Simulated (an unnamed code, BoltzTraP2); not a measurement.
# Band extrema and thermoelectric coefficients of Li3SeF (invented, antiperovskite type), part 2 of 3

Wanted: the gap, valleys, effective masses and constant-relaxation-time transport of Li3SeF (invented, antiperovskite type).

unnamed code; DFT PBEsol, scalar-relativistic, plane waves, PAW.

So far, gap on the ground-state mesh (eV): step 2 (a first look on a coarse mesh) 2.14; step 3 (relaxing cell and atoms, k-mesh 6×6×6, smearing width 0.02 eV) 3.40. The relaxed cell has a = 4.684 Å (conventional setting).

## Step 5: Tighter thresholds

The runs that follow take small differences, which need a base closer to rest than an ordinary relaxation gives.

File input.yaml:

```yaml
crystal:
  lattice:
    - [4.6837001709, 0.0, 0.0]
    - [0.0, 4.6837001709, 0.0]
    - [0.0, 0.0, 4.6837001709]
  atoms:
    - { symbol: F, position: [0.0, 0.0, 0.0] }
    - { symbol: Se, position: [0.5, 0.5, 0.5] }
    - { symbol: Li, position: [0.5, 0.5, 0.0] }
    - { symbol: Li, position: [0.5, 0.0, 0.5] }
    - { symbol: Li, position: [0.0, 0.5, 0.5] }
kpoints:
  mp_grid: { grid: [6, 6, 6] }
hamiltonian:
  xc: pbesol
scf:
  occupations: { method: fixed }
output:
  forces: true
  stress: true
  eigenvalues: true
  write_density: true
  write_potential: true
  elf: true
  volumetric_format: npy
relax:
  adjacent_minimum: "off"
  f_tol: 0.001
  max_steps: 60
  cell: { stress_tol: 0.01 }
```

Started as:

```
$ dft run input.yaml --threads 4 --pin off --max-ram 9216MiB --backend cpu --events-out ev --progress --plain --runs-dir out
```

Numbers of over 12 decimals in the logs are rounded to 6 here.

What it wrote:

```text
[...]
Crystal: 5 atoms, lattice volume = 102.747 Å³
Basis set: ecut = 420 eV, 2007 PW (Γ), exchange–correlation on 64×64×64 points (8 copies of the dense FFT grid, shifted against one another)
Bands: 21, of which v1, the nominal top of the filled ones, is band 16 counted from 1 (15 counted from 0)
Symmetry: 48 space group operations
[...]
k-points: 20 of 216
[...]
SCF iter   1: F=—  HF=-6837.474974 eV  |F-HF|=—  |Δ(HF+E_count)|=         —  Δρ=9.27e-3  dr2=7.65e-2  ethr=1.77e-3  ⟨swp⟩=4.5  Hψ=1738  notcnv=0  defer=51
[...]
SCF iter   7: F=-6837.459450 eV  HF=-6837.459450 eV  |F-HF|=1.82e-9  |Δ(HF+E_count)|=   1.13e-6  Δρ=8.97e-6  dr2=9.19e-8  ethr=3.13e-10  ⟨swp⟩=10.2  Hψ=3012  notcnv=0
SCF 1 converged in 7 iterations: F = -6837.459450 eV  dr2 = 9.19e-8
[...]
relax step   1: F+E_penalty+E_count = -6837.45945004 eV  Δ(F+E_penalty+E_count) = +0.000e0 eV  max|allowed force component| = 5.824e-30 eV/Å  Δτ_max = 0.0000 Å  P = +0.001 GPa  Ω = 102.747 Å³  (7 SCF iters, dr2 threshold 1.00e-7 eV, accepted)
[...]
SCF iter   8: F=-6837.459450 eV  HF=-6837.459450 eV  |F-HF|=9.09e-13  |Δ(HF+E_count)|=  2.73e-12  Δρ=1.37e-8  dr2=1.25e-13  ethr=1.00e-12  ⟨swp⟩=4.0  Hψ=1361  notcnv=0
SCF 2 converged in 8 iterations: F = -6837.459450 eV  dr2 = 1.25e-13
relax step   2: F+E_penalty+E_count = -6837.45945012 eV  Δ(F+E_penalty+E_count) = -7.961e-8 eV  max|allowed force component| = 6.193e-30 eV/Å  Δτ_max = 0.0000 Å  P = +0.001 GPa  Ω = 102.747 Å³  stress off target by 1.16e-3 GPa  SCF on the basis re-selected at this cell (its energy is not comparable with the rows above)  (8 SCF iters)
[...]
SCF converged after 8 iterations
Free energy (F): -6837.459450 eV
[...]
Internal energy: -6837.459450 eV  (E = F + TS)
E sigma→0 (E₀):  -6837.459450 eV
Fermi energy:    0.066235 eV
[...]
--- Stress (GPa, compression-positive) ---
        0.001164      -0.000000       0.000000
       -0.000000       0.001164       0.000000
        0.000000       0.000000       0.001164
  P = ⅓ Tr σ = 0.0012 GPa (0.012 kbar)
--- Band table (eV; the first three rows and the last of 20) ---
  k-point 0: bands = [... 12 lower, -1.3150, -0.0590, -0.0590, -0.0590, 3.4676, 7.0696, 7.0696, 9.3559, ... 1 higher]
  k-point 1: bands = [... 12 lower, -1.2577, -0.1625, -0.0918, -0.0918, 3.8511, 6.9884, 7.1640, 8.4379, ... 1 higher]
  k-point 2: bands = [... 12 lower, -1.1264, -0.3400, -0.1739, -0.1739, 4.7829, 6.6813, 7.4263, 7.4745, ... 1 higher]
  k-point 19: bands = [... 12 lower, -0.8455, -0.4522, -0.4522, -0.4522, 4.8240, 4.8240, 4.8240, 9.5335, ... 1 higher]
--- Relaxed structure (1 steps of the walk, 1 accepted, 1 SCFs on fresh bases) ---
[...]
cell:  # Å, volume = 102.7466 Å³
    - [4.6837001709, 0.0, 0.0]
    - [0.0, 4.6837001709, 0.0]
    - [0.0, 0.0, 4.6837001709]
  atoms:
    - { symbol: F, position: [0.0, 0.0, 0.0] }
    - { symbol: Se, position: [0.5, 0.5, 0.5] }
    - { symbol: Li, position: [0.5, 0.5, 0.0] }
    - { symbol: Li, position: [0.5, 0.0, 0.5] }
    - { symbol: Li, position: [0.0, 0.5, 0.5] }
```

Elapsed: 0.7 s, on 4 threads of AMD EPYC 9R45, shared host; peak memory 0.49 GiB; 2.2 s of CPU time.

Little changed from the start: no atom moved by 0.005 Å and no cell edge by 0.1 %.

Numbers from this step:

```
pressure : 0.001164 GPa
```

ELF in the ac plane at fractional y = 0.500, with atoms of Se and Li within 0.2 Å of it. It is the smooth field of the valence electrons, not physical close to the nuclei.

Values in units of 1e-1, 14 rows by 14 columns, each cell a mean:
```
0.1 0.1 0.2 0.2 0.1 2.0 7.7 8.8 5.6 0.6 0.2 0.2 0.1 0.1
0.1 0.2 0.6 1.5 1.6 0.9 1.5 2.1 1.1 1.1 1.8 1.1 0.4 0.1
0.1 0.4 1.9 4.4 5.7 5.3 4.5 4.2 4.8 5.6 5.4 3.3 1.1 0.2
0.1 0.5 3.2 6.5 7.6 8.0 8.2 8.2 8.1 7.9 7.3 5.4 1.8 0.2
1.2 0.4 2.5 7.2 8.0 8.0 7.8 7.7 7.9 8.1 7.9 5.6 1.1 0.6
8.0 3.1 1.6 7.1 8.1 7.5 5.5 4.5 6.5 7.9 8.1 4.8 1.1 5.6
9.9 6.1 1.4 6.9 8.1 6.7 2.8 1.3 4.5 7.7 8.2 4.2 2.1 8.8
9.5 4.7 1.4 7.0 8.1 7.2 4.1 2.8 5.5 7.8 8.2 4.5 1.5 7.7
3.7 1.0 2.1 7.3 8.1 7.9 7.2 6.7 7.5 8.0 8.0 5.3 0.9 2.0
0.1 0.4 3.1 7.0 7.9 8.1 8.1 8.1 8.1 8.0 7.6 5.7 1.6 0.1
0.1 0.5 2.6 5.5 7.0 7.3 7.0 6.9 7.1 7.2 6.5 4.4 1.5 0.2
0.1 0.3 1.0 2.6 3.1 2.1 1.4 1.4 1.6 2.5 3.2 1.9 0.6 0.2
0.1 0.1 0.3 0.5 0.4 1.0 4.7 6.1 3.1 0.4 0.5 0.4 0.2 0.1
0.1 0.1 0.1 0.1 0.1 3.7 9.5 9.9 8.0 1.2 0.1 0.1 0.1 0.1
```
Columns run along a (4.7 Å), rows up along c (4.7 Å). Atoms in or near the plane, at fractional coordinates: Se at (0.50, 0.50), Li at (0.50, 0.00), Li at (0.00, 0.50).

Electrostatic potential energy in the ac plane at fractional y = 0.500, with atoms of Se and Li within 0.2 Å of it. With pseudopotentials it is smooth inside the atoms' cores, unlike the true potential.

Values in eV, 14 rows by 14 columns, each cell a mean:
```
  5   5   5   3   0 -10 -24 -28 -19  -4   2   4   5   5
  5   5   5   4   2  -2 -10 -13  -6   0   3   4   5   5
  4   4   4   4   3   2   0  -1   0   2   4   4   4   4
  1   2   3   4   3   0  -3  -5  -2   2   4   4   3   2
 -6  -2   1   3   0 -10 -16 -17 -15  -6   2   2   0  -4
-23 -14  -2   1  -7 -16 -11  -9 -14 -15  -2   0  -6 -19
-30 -23  -6  -1 -11 -15  -6  -4  -9 -17  -5  -1 -13 -28
-28 -19  -4   0 -10 -16  -8  -6 -11 -16  -3   0 -10 -24
-13  -7   0   2  -3 -14 -16 -15 -16 -10   0   2  -2 -10
 -1   1   3   3   2  -3 -10 -11  -7   0   3   3   2   0
  3   3   4   4   3   2   0  -1   1   3   4   4   4   3
  5   5   5   4   3   0  -4  -6  -2   1   3   4   5   5
  5   5   5   3   1  -7 -19 -23 -14  -2   2   4   5   5
  5   5   5   3  -1 -13 -28 -30 -23  -6   1   4   5   5
```
Columns run along a (4.7 Å; values clipped at the 3rd and 97th percentile), rows up along c (4.7 Å). Atoms in or near the plane, at fractional coordinates: Se at (0.50, 0.50), Li at (0.50, 0.00), Li at (0.00, 0.50).

Valence density in the ac plane at fractional y = 0.500, with atoms of Se and Li within 0.2 Å of it. It is the smooth field of the valence electrons, not physical close to the nuclei.

Ten steps, logarithmic in the rise over the least value, from '0' (0 e/Å³) to '9' (35 e/Å³), each cell a mean:
```
00000145300000
00000012100000
00000001000000
00000111110000
00001233321000
42012467531013
64112589731125
53012478631014
20001245421001
00001122210000
00000011100000
00000001000000
00000034200000
00000256400000
```
Columns run along a (4.7 Å), rows up along c (4.7 Å). Atoms in or near the plane, at fractional coordinates: Se at (0.50, 0.50), Li at (0.50, 0.00), Li at (0.00, 0.50).

## Step 6: Band mesh and path

Transport needs the bands over the whole zone. They are solved at fixed density on 10×10×10 points, with empty bands.

input.yaml, the sections that differ from step 5:

```yaml
kpoints:
  mp_grid: { grid: [6, 6, 6] }
  band_path:
    path:
      - [[0.0, 0.0, 0.0], [0.0, 0.5, 0.0], [0.5, 0.5, 0.0], [0.0, 0.0, 0.0], [0.5, 0.5, 0.5], [0.0, 0.5, 0.0]]
      - [[0.5, 0.5, 0.5], [0.5, 0.5, 0.0]]
    npoints: 8
scf:
  occupations: { method: gaussian, width: 0.01 }
  n_extra_bands: 11
output:
  eigenvalues: true
  boltztrap: { nscf_kmesh: [10, 10, 10] }
checkpoint:
  read: start.run
  write: ck
  compress: false
  write_wavefunctions: false
  write_every: 100000
# crystal, hamiltonian: as in step 5
# relax: removed
```

What it wrote:

```text
Warning: checkpoint.read: basis.xc_grid differs: saved 2, current 1 (points along each axis for each point of the dense box; where the key is left out runs that use forces, runs that use the stress, dielectric runs by a finite field, finite-displacement phonons, runs of phonons.displacement_patterns under a GGA or a meta-GGA, phonons by method: dfpt, dielectric runs by the response, runs on support functions, runs on [...]
[...]
Crystal: 5 atoms, lattice volume = 102.747 Å³
Basis set: ecut = 420 eV, 2007 PW (Γ)
Bands: 27, of which v1, the nominal top of the filled ones, is band 16 counted from 1 (15 counted from 0)
Symmetry: 48 space group operations
[...]
k-points: 20 of 216
[...]
SCF iter   1: F=—  HF=-6837.459536 eV  |F-HF|=—  |Δ(HF+E_count)|=         —  Δρ=3.07e-6  dr2=5.17e-9  ethr=2.71e-7  ⟨swp⟩=3.1  Hψ=3862  notcnv=0
eigensolver tolerance schedule: the retry pair's looser diagonalisation over-reported the residual by 16762.19 of it (diagonalisation noise at an unbounded share of the residual, at the tolerance the schedule requests for it); recorded, not acted on — ethr = c·dr2/N_el stays at c = 1.0e-1
[...]
SCF iter   2: F=-6837.459536 eV  HF=-6837.459536 eV  |F-HF|=2.04e-9  |Δ(HF+E_count)|=   9.92e-9  Δρ=1.57e-6  dr2=1.11e-9  ethr=1.61e-11  ⟨swp⟩=4.6  Hψ=1573  notcnv=0
SCF 1 converged in 2 iterations: F = -6837.459536 eV  dr2 = 1.11e-9
[...]
NSCF: frozen V_eff on 50 k-points
[...]
SCF converged after 2 iterations
Free energy (F): -6837.459536 eV
[...]
Internal energy: -6837.459536 eV  (E = F + TS)
E sigma→0 (E₀):  -6837.459536 eV
Fermi energy:    1.767003 eV
[...]
--- Band table (eV; the first three rows and the last of 20) ---
  k-point 0: bands = [... 12 lower, -1.3149, -0.0590, -0.0590, -0.0590, 3.4677, 7.0698, 7.0698, 9.3559, ... 7 higher]
  k-point 1: bands = [... 12 lower, -1.2576, -0.1625, -0.0917, -0.0917, 3.8512, 6.9886, 7.1642, 8.4379, ... 7 higher]
  k-point 2: bands = [... 12 lower, -1.1263, -0.3400, -0.1738, -0.1738, 4.7830, 6.6814, 7.4265, 7.4745, ... 7 higher]
  k-point 19: bands = [... 12 lower, -0.8454, -0.4521, -0.4521, -0.4521, 4.8241, 4.8241, 4.8241, 9.5338, ... 7 higher]
```

Elapsed: 0.81 s, on 4 threads; peak memory 0.46 GiB.

The electronic bands at the labelled points (eV, zero at the Fermi level of the run; v1 is the highest filled band, c1 the lowest empty one):

| point | v4 | v3 | v2 | v1 | c1 | c2 | c3 | c4 |
| --- | --- | --- | --- | --- | --- | --- | --- | --- |
| Γ | -3.08 | -1.83 | -1.83 | -1.83 | 1.70 | 5.30 | 5.30 | 7.59 |
| halfway | -2.96 | -2.02 | -1.90 | -1.90 | 2.51 | 5.11 | 5.51 | 6.12 |
| X | -2.81 | -2.19 | -2.00 | -2.00 | 3.84 | 4.42 | 5.37 | 5.37 |
| halfway | -2.75 | -1.98 | -1.90 | -1.87 | 2.98 | 4.37 | 5.35 | 5.40 |
| M | -2.67 | -1.96 | -1.70 | -1.70 | 2.13 | 5.33 | 5.33 | 5.40 |
| halfway | -2.86 | -2.07 | -1.93 | -1.78 | 2.91 | 4.32 | 5.35 | 6.12 |
| Γ | -3.08 | -1.83 | -1.83 | -1.83 | 1.70 | 5.30 | 5.30 | 7.59 |
| halfway | -2.95 | -1.94 | -1.90 | -1.90 | 3.15 | 4.24 | 4.24 | 5.31 |
| R | -2.61 | -2.22 | -2.22 | -2.22 | 3.06 | 3.06 | 3.06 | 7.77 |
| halfway | -2.71 | -2.10 | -1.88 | -1.81 | 3.07 | 3.63 | 4.20 | 5.59 |
| X | -2.81 | -2.19 | -2.00 | -2.00 | 3.84 | 4.42 | 5.37 | 5.37 |
| jump to R | -2.61 | -2.22 | -2.22 | -2.22 | 3.06 | 3.06 | 3.06 | 7.77 |
| halfway | -2.64 | -2.10 | -1.88 | -1.88 | 2.56 | 3.71 | 3.71 | 6.19 |
| M | -2.67 | -1.96 | -1.70 | -1.70 | 2.13 | 5.33 | 5.33 | 5.40 |

On this path the gap is indirect, 3.40 eV, with the valence top at M and the conduction bottom at Γ. The least direct gap is 3.53 eV.

## Step 7: Effective masses

Central differences along 13 directions give the curvature at each extremum. Two step lengths are used, which the caption names.

input.yaml, the sections that differ from step 6:

```yaml
kpoints:
  mp_grid: { grid: [6, 6, 6] }
output:
  eigenvalues: true
  eigenstates:
    kpoints:
      - [0.0, 0.0, 0.0]
      - [0.005963472, 0.0, 0.0]
      - [0.0, 0.005963472, 0.0]
      - [0.0, 0.0, 0.005963472]
      - [0.004216812, 0.004216812, 0.0]
      - [0.004216812, -0.004216812, 0.0]
      - [0.004216812, 0.0, 0.004216812]
      - [0.004216812, 0.0, -0.004216812]
      [... 151 more points cut here ...]
# crystal, hamiltonian, scf, checkpoint: as in step 6
```

What it wrote:

```text
[...]
Crystal: 5 atoms, lattice volume = 102.747 Å³
Basis set: ecut = 420 eV, 2007 PW (Γ)
Bands: 27, of which v1, the nominal top of the filled ones, is band 16 counted from 1 (15 counted from 0)
Symmetry: 48 space group operations
[...]
k-points: 20 of 216
[...]
SCF iter   2: F=-6837.459536 eV  HF=-6837.459536 eV  |F-HF|=2.04e-9  |Δ(HF+E_count)|=   9.92e-9  Δρ=1.57e-6  dr2=1.11e-9  ethr=1.61e-11  ⟨swp⟩=4.6  Hψ=1573  notcnv=0
SCF 1 converged in 2 iterations: F = -6837.459536 eV  dr2 = 1.11e-9
[...]
SCF converged after 2 iterations
Free energy (F): -6837.459536 eV
[...]
Internal energy: -6837.459536 eV  (E = F + TS)
E sigma→0 (E₀):  -6837.459536 eV
Fermi energy:    1.767003 eV
[...]
--- Band table (eV; the first three rows and the last of 20) ---
  k-point 0: bands = [... 12 lower, -1.3149, -0.0590, -0.0590, -0.0590, 3.4677, 7.0698, 7.0698, 9.3559, ... 7 higher]
  k-point 1: bands = [... 12 lower, -1.2576, -0.1625, -0.0917, -0.0917, 3.8512, 6.9886, 7.1642, 8.4379, ... 7 higher]
  k-point 2: bands = [... 12 lower, -1.1263, -0.3400, -0.1738, -0.1738, 4.7830, 6.6814, 7.4265, 7.4745, ... 7 higher]
  k-point 19: bands = [... 12 lower, -0.8454, -0.4521, -0.4521, -0.4521, 4.8241, 4.8241, 4.8241, 9.5338, ... 7 higher]
```

Run time: 1.1 s. Hardware: 4 threads; peak memory 0.53 GiB; 3.9 s of CPU time.

This step gave:

- gap: 3.401 eV
- least direct gap at the extrema: 3.527 eV

Principal masses from central differences at 0.008 and 0.03 1/Å; none where several bands meet, where no mass tensor could be fitted or where the gap at the point is too small for a parabola. Band extrema:

| band | point | k1 | k2 | k3 | valleys in the zone | degeneracy | E - E_VBM (eV) | direct gap there (eV) | m1 (m_e) | m2 (m_e) | m3 (m_e) | DOS mass of one valley (m_e) | conductivity mass (m_e) | non-parabolicity (1/eV) |
| --- | --- | --- | --- | --- | --- | --- | --- | --- | --- | --- | --- | --- | --- | --- |
| conduction | Γ | 0 | 0 | 0 | 1 | 1 | 3.401 | 3.527 | 0.468 | 0.468 | 0.468 | 0.468 | 0.468 | - |
| conduction | M | 0 | -0.5 | -0.5 | 3 | 1 | 3.834 | 3.834 | 0.461 | 0.461 | 0.843 | 0.564 | 0.543 | - |
| valence | M | 0 | -0.5 | -0.5 | 3 | 2 | 0 | 3.834 | - | - | - | - | - | - |

Cartesian directions of the cell. Directional masses, by row:

| band | point | branch from the edge | offset from the edge (eV) | m along 100 (m_e) | m along 010 (m_e) | m along 001 (m_e) | m along 110 (m_e) | m along 101 (m_e) | m along 011 (m_e) | m along 111 (m_e) |
| --- | --- | --- | --- | --- | --- | --- | --- | --- | --- | --- |
| conduction | Γ | 1 | 0 | 0.468 | 0.468 | 0.468 | 0.468 | 0.468 | 0.468 | 0.468 |
| conduction | M | 1 | 0 | 0.844 | 0.461 | 0.461 | 0.596 | 0.596 | 0.461 | 0.543 |
| valence | M | 1 | 0 | 2.34 | 1.97 | 1.97 | 2.17 | 2.17 | 7.44 | 4.32 |
| valence | M | 2 | 0 | 2.34 | 1.79 | 1.79 | 2.06 | 2.06 | 1.09 | 1.32 |

Band alignment, in eV, zero at the valence-band maximum:

|  | energy (eV) |
| --- | --- |
| conduction Γ | 3.40 |
| conduction M | 3.83 |
| valence M | 0.00 |
| valence M | 0.00 |

The refined gap is 3.401 eV, within a few meV of the value on the ground-state mesh.

(Continued in part 3 of 3.)

[Launcher and loader lines and one remark on files are left out of these logs.]

[Logs are printed without paths, hosts, clocks, repeated set-up lines and the standing remarks that a program may print on its own settings, such as how far it seeks lower states.]

[Hosts, paths, dates, database ids (printed as entryN), source tags and the programs' standing remarks are cut or masked in the printed files.]
